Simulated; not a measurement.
# Ionisation potential and electron affinity of MgI2/MgI2 (1T bilayer)

Aim: where the band edges of MgI2/MgI2 (1T bilayer) lie below the vacuum, level by level.

Calculated with an electronic-structure code; density functionals and G0W0, plane waves, PAW, Coulomb interaction cut off across the vacuum.

## (1) The structure

The cell holds 6 atoms: 2 Mg and 4 I. Its edges and angles: a = 4.129 Å, b = 4.129 Å, c = 43.600 Å, α = 90.0°, β = 90.0°, γ = 120.0°. It derives from I2Mg1. Regions: layer 1 (MgI2), 3 atoms (1 Mg and 2 I); layer 2 (MgI2), 3 atoms (1 Mg and 2 I). Vacuum lies along c.

The structure was relaxed with PBE-D3(BJ). In the band run's own cell and settings the largest force is 0.10 eV/Å. The runs that relaxed it are not among those shown. Spin-orbit coupling is left out unless a step names it. The default PAW set here is soft_2. Its files were made with PBE. The Coulomb interaction is cut off across the vacuum.

## (2) PBE, 6×6×1 mesh

Levels along a band path, at the cheap level, show where the edges lie and whether the meshes to come will hold them.

This step: DFT, PBE, plane waves, PAW.

The input, input.yaml:

```yaml
crystal:
  lattice:
    - [4.1287612914, 0.0, 0.0]
    - [-2.0643806457, 3.5756121646, 0.0]
    - [0.0, 0.0, 43.6]
  atoms:
    - { symbol: Mg, position: [0.0, 0.0, 0.4214988166] }
    - { symbol: I, position: [0.3333333333, 0.6666666667, 0.4599594424] }
    - { symbol: I, position: [0.6666666667, 0.3333333333, 0.382969113] }
    - { symbol: Mg, position: [0.6666666667, 0.3333333333, 0.5784963122] }
    - { symbol: I, position: [0.3333333333, 0.6666666667, 0.617030887] }
    - { symbol: I, position: [0.0, 0.0, 0.5400439297] }
  periodic: [true, true, false]
kpoints:
  mp_grid: { grid: [6, 6, 1] }
  band_path:
    path:
      - [0, 0, 0]
      - [0.5, 0, 0]
      - [0.3333333333333, 0.3333333333333, 0]
      - [0, 0, 0]
    npoints: 10
hamiltonian:
  xc: pbe
scf:
  occupations: { method: fermi_dirac, width: 0.02 }
  n_extra_bands: 6
output:
  eigenvalues: true
  forces: true
  stress: true
  write_density: true
  write_potential: true
  elf: true
  volumetric_format: npy
```

Launch:

```console
> dft run input.yaml --threads 4 --pin off --max-ram 17510MiB --backend cpu --events-out ev --progress --plain --runs-dir out
```

Numbers of over 12 decimals in the logs are rounded to 6 here.

Log:

```text
scf.n_extra_bands = 6 over 44 filled bands (N_el = 88.0): the run solves 50 bands
Engine: dft, aarch64-unknown-linux-gnu
Pseudopotentials: kind: paw
Pseudopotential: Mg, paw, valence charge 10, recommended cutoff 420 eV (normal), Mg.paw
Pseudopotential: I, paw, valence charge 17, recommended cutoff 420 eV (normal), I.paw
Functional definition: PBE
  parameter kappa = 0.804
  parameter beta = 0.066725
  exchange = pbe_x(kappa = kappa, mu = beta*pi^2/3)
  correlation = pbe_c(beta = beta)
Crystal: 6 atoms, lattice volume = 643.660 Å³
Basis set: ecut = 420 eV, 12409 PW (Γ), exchange–correlation on 60×60×600 points (8 copies of the dense FFT grid, shifted against one another)
Bands: 50, of which v1, the nominal top of the filled ones, is band 44 counted from 1 (43 counted from 0)
Symmetry: 6 space group operations
Space group: P3m1 (ITA 156), of the structure as read, at distance tolerance 8.6e-5 Å
k-points: 7 of 36 (time reversal used)
Non-local potential: Mg, projectors of the file, l = 0: 3, l = 1: 2, l = 2: 1
Non-local potential: I, projectors of the file, l = 0: 2, l = 1: 2, l = 2: 2, l = 3: 2
PAW form: soft (Blöchl's): semilocal exchange-correlation on the pseudo side does not see the compensation charge
PAW one-centre angular grid: Mg, 110 points (default); XC on 64 Gauss nodes
PAW one-centre angular grid: I, 590 points (default); XC on 64 Gauss nodes
Initial density: superposition of atomic densities (neutral atoms: chi_scale 0, normalization atom), corrected by the library's trained network
Initial wavefunctions: pseudopotential atomic-orbital guess
Functional: x = pbe(κ = 0.804, μ = 0.219515), c = pbe(β = 0.066725)
SCF iter   1: F=—  HF=-33905.568714 eV  |F-HF|=—  |Δ(HF+E_count)|=         —  Δρ=5.10e-4  dr2=5.07e-3  ethr=1.77e-3  ⟨swp⟩=23.7  Hψ=2429  notcnv=0
preconditioner: auto → Resta (q_TF=auto, 1.958 Å⁻¹)  ε∞=1.8  [insulator: Δε(μ)=3.527 eV  Ē_g=9.455 eV  σ=0.020 eV  W_gap=1.00  n_scr=92 (ndim 8)  ℏωp=8.3 eV  f_vac=0.681  D(μ)=0.00/eV (n_scr^D=0)  ε∞_Penn≈1.8  vacuum switching on, ρ_ref=6.5e-3 e/Å³]
SCF iter   2: F=—  HF=-33905.565327 eV  |F-HF|=—  |Δ(HF+E_count)|=   3.39e-3  Δρ=2.86e-4  dr2=9.42e-4  ethr=5.76e-6  ⟨swp⟩=4.6  Hψ=945  notcnv=0  defer=10
SCF iter   3: F=—  HF=-33905.565510 eV  |F-HF|=—  |Δ(HF+E_count)|=   1.83e-4  Δρ=1.30e-4  dr2=2.29e-4  ethr=1.07e-6  ⟨swp⟩=3.0  Hψ=529  notcnv=0  defer=10
SCF iter   4: F=—  HF=-33905.565651 eV  |F-HF|=—  |Δ(HF+E_count)|=   1.41e-4  Δρ=4.69e-5  dr2=2.97e-5  ethr=2.60e-7  ⟨swp⟩=3.0  Hψ=490  notcnv=0  defer=10
SCF iter   5: F=—  HF=-33905.565622 eV  |F-HF|=—  |Δ(HF+E_count)|=   2.93e-5  Δρ=1.68e-5  dr2=1.76e-6  ethr=3.37e-8  ⟨swp⟩=2.7  Hψ=492  notcnv=0  defer=10
SCF iter   6: F=—  HF=-33905.565625 eV  |F-HF|=—  |Δ(HF+E_count)|=   3.75e-6  Δρ=4.81e-6  dr2=2.09e-7  ethr=2.00e-9  ⟨swp⟩=3.0  Hψ=655  notcnv=0  defer=10
SCF iter   7: F=-33905.565626 eV  HF=-33905.565626 eV  |F-HF|=1.52e-7  |Δ(HF+E_count)|=   1.92e-7  Δρ=1.85e-6  dr2=6.15e-8  ethr=1.14e-10  ⟨swp⟩=27.0  Hψ=3378  notcnv=0
SCF 1 converged in 7 iterations: F = -33905.565626 eV  dr2 = 6.15e-8
[...]
NSCF: frozen V_eff on 31 k-points
WARN: The input density's exchange-correlation potential varies sharply where the density is thin. Do not read a vacuum level from v_tot or v_xc, or from such a field of the output density. On a cell that repeats whose density bears no net charge and no dipole along the vacuum's axis use v_es (v_loc + v_h of the components); under efield.dipole_correction with no amplitude use v_es + v_field, which holds any external [...]
SCF converged after 7 iterations
Free energy (F): -33905.565626 eV
Harris-Foulkes:  -33905.565626 eV  (|F-HF|=1.52e-7)
Internal energy: -33905.565626 eV  (E = F + TS)
E sigma→0 (E₀):  -33905.565626 eV
Fermi energy:    -4.556999 eV
--- Per-component energies (eV) ---
  E_band       = -3232.811418
  E_kinetic    = 908.168330
  E_local      = -323194.894305  (includes V_loc(G=0)·N_el)
  E_nonlocal   = -171.205397
  E_hartree    = 160771.153922
  E_xc         = -570.587598
  E_vxc        = -589.711919  (∫ρ·V_xc dr)
  E_paw        = -19852.594312  (= ΣΔE_a)
  E_vpaw       = -1727.506923  (= ΣTr[D̂ρ^β])
  E_aug_tail   = -0.000062  (compensation charges beyond the density's cutoff)
  E_ewald      = 148204.393796
  E_smearing   = -0.000000  (= −TS)
  E_closure    = 0.000000  (closes the sum)
  Σ components = -33905.565626   (vs F -33905.565626, Δ=0.00e0)
--- Forces (eV/Å), atoms counted from 1 ---
  atom   1  Mg     0.00000000     0.00000000    -0.02658483
  atom   2  I      0.00000000     0.00000000    -0.00648231
  atom   3  I      0.00000000     0.00000000    -0.10239486
  atom   4  Mg    -0.00000000     0.00000000     0.02614076
  atom   5  I      0.00000000     0.00000000     0.10266124
  atom   6  I      0.00000000     0.00000000     0.00669009
  max |Σ_I F_I| component: 3.01e-5 eV/Å
--- 2D stress c σ (N/m, compression-positive) ---
        1.945638       0.000000       0.000000
        0.000000       1.945638       0.000000
        0.000000       0.000000       0.000000
  P = ½ c Tr σ = 1.9456 N/m
--- Band table (eV; the first three rows and the last of 7) ---
  k-point 0: bands = [... 40 lower, -6.3805, -6.3805, -6.3266, -6.3266, -2.3709, -1.8828 (-1.8828°), -1.4303 (-1.4303°), -1.3668 (-1.3668°), ... 2 higher]
  k-point 1: bands = [... 40 lower, -6.8930, -6.6036, -6.4892, -6.4054, -1.6279 (-1.6279°), -1.5064 (-1.5064°), -0.8404 (-0.8405°), -0.7249 (-0.7250°), ... 2 higher]
  k-point 2: bands = [... 40 lower, -7.0811, -6.8005, -6.7602, -6.6448, -2.3234, -2.2038, -0.9826, -0.7620, ... 2 higher]
  k-point 6: bands = [... 40 lower, -7.3516, -7.1721, -7.1646, -6.9946, -1.9716, -1.9145, -0.2631, 0.0122, ... 2 higher]
  ° read free of the cell's end (the report's vacuum.weakly_bound_levels)
```

Elapsed: 22 s, on 4 threads of Arm Neoverse V1, shared host; peak memory 1.4 GiB.

The column dr2 measures how far the density is from self-consistency, as an energy; F and HF (Harris–Foulkes) agree once it is small.

Numbers from this step:

* filled bands: 44
* gap: 3.545 eV
* valence top at: Γ
* conduction bottom at: M
* least direct gap: 3.956 eV
* cell height: 43.6 Å
* thickness between outer atoms: 10.21 Å
* ionisation potential (top face): 6.329 eV
* electron affinity (top face): 2.784 eV

The gap is indirect, with the least direct gap 0.41 eV higher.

The planar mean of the electrostatic potential energy oscillates, so the rows of the table below give means over windows of 1 Å about each position, cut where the curve ends. Its maxima inside the range that stand out by 2 % of the span (Å: eV): -4.1: -7.08, -2.8: -7.10, 0.0: -0.623, 2.8: -7.10, 4.1: -7.08. Its minima: -4.5: -7.90, -3.5: -11.0, -2.3: -7.93, 2.3: -7.93, 3.5: -11.0, 4.5: -7.89.

The planar mean of the electrostatic potential energy by height above the sheet's middle; means over each step:

```
height above the sheet's middle (Å)  planar mean of the electrostatic potential energy (eV)
                                -12                                                -0.00265
                                -11                                                -0.00264
                                -10                                                -0.00265
                                 -9                                                -0.00330
                                 -8                                                 -0.0168
                                 -7                                                  -0.286
                                 -6                                                   -3.81
                                 -5                                                   -6.94
                                 -4                                                   -8.30
                                 -3                                                   -8.81
                                 -2                                                   -7.15
                                 -1                                                   -4.68
                                  0                                                  -0.910
                                  1                                                   -4.68
                                  2                                                   -7.15
                                  3                                                   -8.81
                                  4                                                   -8.29
                                  5                                                   -6.93
                                  6                                                   -3.81
                                  7                                                  -0.280
                                  8                                                 -0.0115
                                  9                                                 0.00198
                                 10                                                 0.00262
                                 11                                                 0.00263
                                 12                                                 0.00263
```

## (3) HSE06, 3×3×1 mesh

The screened hybrid is the usual rung above semilocal functionals: a quarter of exact exchange, cut off beyond a few ångström.

This step: DFT, HSE06, plane waves, PAW.

input.yaml: that of step 2 with these lines changed.

```diff
@@ -14,14 +14,10 @@
 kpoints:
-  mp_grid: { grid: [6, 6, 1] }
+  mp_grid: { grid: [3, 3, 1] }
   band_path:
-    path:
-      - [0, 0, 0]
-      - [0.5, 0, 0]
-      - [0.3333333333333, 0.3333333333333, 0]
-      - [0, 0, 0]
-    npoints: 10
+    path: [[0.0, 0.0, 0.0], [0.5, 0.0, 0.0], [0.3333333333, 0.3333333333, 0.0]]
+    npoints: 1
 hamiltonian:
-  xc: pbe
+  xc: hse06
 scf:
-  occupations: { method: fermi_dirac, width: 0.02 }
+  occupations: { method: fixed }
   n_extra_bands: 6
@@ -29,7 +25 @@
   eigenvalues: true
-  forces: true
-  stress: true
-  write_density: true
-  write_potential: true
-  elf: true
-  volumetric_format: npy
```

Log:

```text
[...]
davidson cushion auto → on  (no smearing: the cushion is to keep the highest requested band from converging to the state above it; pin scf.eigensolver.cushion to override)
Crystal: 6 atoms, lattice volume = 643.660 Å³
Basis set: ecut = 420 eV, 12409 PW (Γ)
Bands: 50, of which v1, the nominal top of the filled ones, is band 44 counted from 1 (43 counted from 0)
[... 1 set-up line left out ...]
[...]
k-points: 3 of 9 (time reversal used)
[...]
SCF iter   1: F=—  HF=-33905.277181 eV  |F-HF|=—  |Δ(HF+E_count)|=         —  Δρ=5.16e-4  dr2=4.76e-3  ethr=1.77e-3  ⟨swp⟩=12.7  Hψ=690  notcnv=0
[...]
SCF iter   3: F=-33905.279600 eV  HF=-33905.280256 eV  |F-HF|=6.56e-4  |Δ(HF+E_count)|=   4.39e-4  Δρ=2.01e-4  dr2=1.15e-3  ethr=5.41e-6  ⟨swp⟩=5.3  Hψ=392  notcnv=0
SCF 1 stopped early in 3 iterations: F = -33905.279600 eV  dr2 = 1.15e-3
[...]
hybrid outer 2: dexx = +6.880e-7 eV, tail = 1.83e-7 eV, Δε = 5.49e-3 eV (about 4.38e-4 eV left of the loop's levels)
NSCF: frozen V_eff on 3 k-points
hybrid SCF converged: 2 outer / 11 inner (+3 warm-up), last move |dexx| = 6.88e-7 eV, tail = 1.83e-7 eV
Stability not checked: this state was not tested for a lower state beside it, because the functional holds exact exchange (a hybrid, or Hartree-Fock), whose exchange loop this test does not read (fock_operator; see scf.lower_state_search)
Free energy (F): -33925.135667 eV
Frozen-core exchange: fock
[...]
Internal energy: -33925.135667 eV  (E = F + TS)
E sigma→0 (E₀):  -33925.135667 eV
Fermi energy:    -6.979303 eV
[...]
--- Band table (eV) ---
  k-point 0: bands = [... 40 lower, -7.0383, -7.0383, -6.9793, -6.9793, -1.9793, -1.4892, -1.0817, -1.0089, ... 2 higher]
  k-point 1: bands = [... 40 lower, -7.7766, -7.4726, -7.4412, -7.3172, -1.9898, -1.8705, -0.6623, -0.4405, ... 2 higher]
  k-point 2: bands = [... 40 lower, -8.0654, -7.8748, -7.8632, -7.6835, -1.6321, -1.5648, 0.0895, 0.3808, ... 2 higher]
  the weakly bound empty levels are not read free of the cell's end (exact_exchange)
```

The job ended after 2.1 min (4 threads; peak memory 5 GiB).

Numbers from this step:

```yaml
gap: 4.500 eV
valence_top_at: Γ
conduction_bottom_at: M
least_direct_gap: 4.972 eV
cell_height: 43.6 Å
thickness_between_outer_atoms: 10.21 Å
ionisation_potential_top_face: 6.983 eV
electron_affinity_top_face: 2.483 eV
exact_exchange_fraction: 0.25
```

The gap stands +0.96 eV against PBE.

## (4) G0W0@PBE, 427 bands, 3×3×1 mesh

G0W0 replaces the xc potential by the self-energy, built once from these orbitals. Only a window of levels is corrected, while the sums run over the empty bands that the input names.

This step: G0W0 on PBE, plane waves, PAW.

input.yaml: that of step 3 with these lines changed.

```diff
@@ -15,11 +15,11 @@
   mp_grid: { grid: [3, 3, 1] }
-  band_path:
-    path: [[0.0, 0.0, 0.0], [0.5, 0.0, 0.0], [0.3333333333, 0.3333333333, 0.0]]
-    npoints: 1
 hamiltonian:
-  xc: hse06
+  xc: pbe
 scf:
   occupations: { method: fixed }
-  n_extra_bands: 6
-output:
-  eigenvalues: true
+gw:
+  n_empty_bands: 383
+  ecut_chi: 41
+  qp_bands: [v2, c2]
+  qp_kpoints: band_edges
+  screening: { model: contour_deformation }
```

Log:

```text
[...]
Crystal: 6 atoms, lattice volume = 643.660 Å³
Basis set: ecut = 420 eV, 12409 PW (Γ)
Bands: 53, of which v1, the nominal top of the filled ones, is band 44 counted from 1 (43 counted from 0)
[... 1 set-up line left out ...]
[...]
k-points: 3 of 9 (time reversal used)
[...]
1    45     -2.3105    -6.4259    -3.2878   -10.5927  0.8075    -1.4209    -1.4316  root
     1    46     -2.1901    -6.3069    -3.3204   -10.5162  0.8068    -1.2900    -1.3012  root
     2    43     -7.1327   -16.9568     2.1541   -13.9760  0.7874    -7.9706    -7.9595  root
     2    44     -6.9625   -17.1378     2.1102   -14.2231  0.7890    -7.7773    -7.7669  root
     2    45     -1.9586    -6.7923    -3.2040   -10.8966  0.8072    -1.0469    -1.0582  root
     2    46     -1.9034    -7.0072    -3.2213   -11.1626  0.8060    -0.9569    -0.9693  root
[key lines of the parts left out:]
SCF converged after 8 iterations
Free energy (F): -33905.282277 eV
Fermi energy:    -6.294139 eV
```

Run time: 2.1 min. Hardware: 4 threads; peak memory 4.2 GiB.

This step gave:

| Property | Result |
| --- | --- |
| bands summed | 427 |
| plane waves in the screening matrix | 381 |
| G0W0 gap on the mesh | 5.506 eV |
| k of the valence top | 0, 0, 0 |
| k of the conduction bottom | 0, 0, 0 |
| starting gap on the mesh | 3.943 eV |
| least direct G0W0 gap on the computed points | 5.506 eV |

The gap on the mesh goes from 3.94 eV to 5.51 eV, a correction of +1.56 eV. Between the two edge states, bare exchange in place of the xc potential would open the gap by 6.93 eV, and correlation takes back 5.37 eV. The start differs from the 3.54 eV found before because this mesh misses an edge.

## (5) G0W0@PBE, 993 bands, 3×3×1 mesh

Another rung: the empty bands reach about as high as the screening cutoff, so the two stay in balance.

input.yaml: that of step 4 with these lines changed.

```diff
@@ -19,5 +19,6 @@
   occupations: { method: fixed }
+  convergence: { dr2_threshold: 1.0e-10 }
 gw:
-  n_empty_bands: 383
-  ecut_chi: 41
+  n_empty_bands: 949
+  ecut_chi: 75.0
   qp_bands: [v2, c2]
```

Log:

```text
[...]
Crystal: 6 atoms, lattice volume = 643.660 Å³
Basis set: ecut = 420 eV, 12409 PW (Γ)
Bands: 53, of which v1, the nominal top of the filled ones, is band 44 counted from 1 (43 counted from 0)
[... 1 set-up line left out ...]
[...]
k-points: 3 of 9 (time reversal used)
[...]
1    45     -2.3106    -6.4259    -3.4771   -10.5927  0.8061    -1.6146    -1.6209  root
     1    46     -2.1901    -6.3068    -3.5081   -10.5162  0.8055    -1.4822    -1.4889  root
     2    43     -7.1329   -16.9568     1.8604   -13.9760  0.7822    -8.2743    -8.2532  root
     2    44     -6.9626   -17.1378     1.8057   -14.2231  0.7836    -8.0920    -8.0715  root
     2    45     -1.9587    -6.7923    -3.4126   -10.8967  0.8053    -1.2605    -1.2669  root
     2    46     -1.9035    -7.0071    -3.4365   -11.1626  0.8041    -1.1775    -1.1845  root
[key lines of the parts left out:]
SCF converged after 11 iterations
Free energy (F): -33905.282277 eV
Fermi energy:    -6.294253 eV
```

The job ended after 12 min (4 threads; peak memory 13 GiB; 47 min of CPU time).

Numbers from this step:

- bands summed: 993
- plane waves in the screening matrix: 895
- G0W0 gap on the mesh: 5.698 eV
- k of the valence top: 0, 0, 0
- k of the conduction bottom: 0, 0, 0
- starting gap on the mesh: 3.943 eV
- least direct G0W0 gap on the computed points: 5.698 eV

Against the run with 3×3×1 mesh, 383 empty bands, screening to 41 eV, the gap moves by +0.19 eV.

## (6) Edges on one scale

Energies in eV below the vacuum level of the top face. Times are wall times on 4 threads of Arm Neoverse V1, shared host, good to a factor of about two.

```
              level   mesh  ionisation potential  electron affinity  difference     time
                PBE  6×6×1                  6.33               2.78        3.54     22 s
              HSE06  3×3×1                  6.98               2.48        4.50  2.1 min
G0W0@PBE, 427 bands  3×3×1                  7.05               1.55        5.51  2.1 min
G0W0@PBE, 993 bands  3×3×1                  7.40               1.70        5.70   12 min
```

## (7) Results

* PBE: IP 6.33 eV, EA 2.78 eV
* HSE06: IP 6.98 eV, EA 2.48 eV
* G0W0@PBE, 993 bands (short of the band limit): IP 7.40 eV, EA 1.70 eV
* estimated G0W0 limit: IP 7.65 eV, EA 1.81 eV
* known limits: not at the basis limit; coarse mesh for a sheet; no spin-orbit coupling

What this shows: From 427 to 993 bands the ionisation potential grows by +0.34 eV while the gap changes by +0.19 eV. A line in one over the bands estimates limits of 7.65 eV and 1.81 eV. The 3×3×1 mesh misses a band edge: over a band path and the mesh of a run apart the PBE gap is 3.54 eV, so the G0W0 gap over the zone may lie about 0.40 eV below its value on the mesh. Absolute G0W0 levels, the valence edge above all, usually converge more slowly with bands than the gap, and all values hold for this one mesh. The mesh in the plane is coarse for a sheet; gap and any exciton binding can still move on denser ones. The many-body steps are scalar-relativistic: spin-orbit coupling is not in them.

[Paths, hosts, dates, memory and timing lines, banners, echoed tables and standing remarks are left out of the program output.]

[Logs are printed without paths, hosts, clocks, repeated set-up lines and the standing remarks that a program may print on its own settings, such as how far it seeks lower states.]

[Runs of the session that timed out or met a known fault of the program may be left out.]

[Cells called generated may have been cut or substituted from an entry of the Crystallography Open Database or the Materials Project.]

[Hosts, paths, dates, database ids (printed as entryN), source tags and the programs' standing remarks are cut or masked in the printed files.]
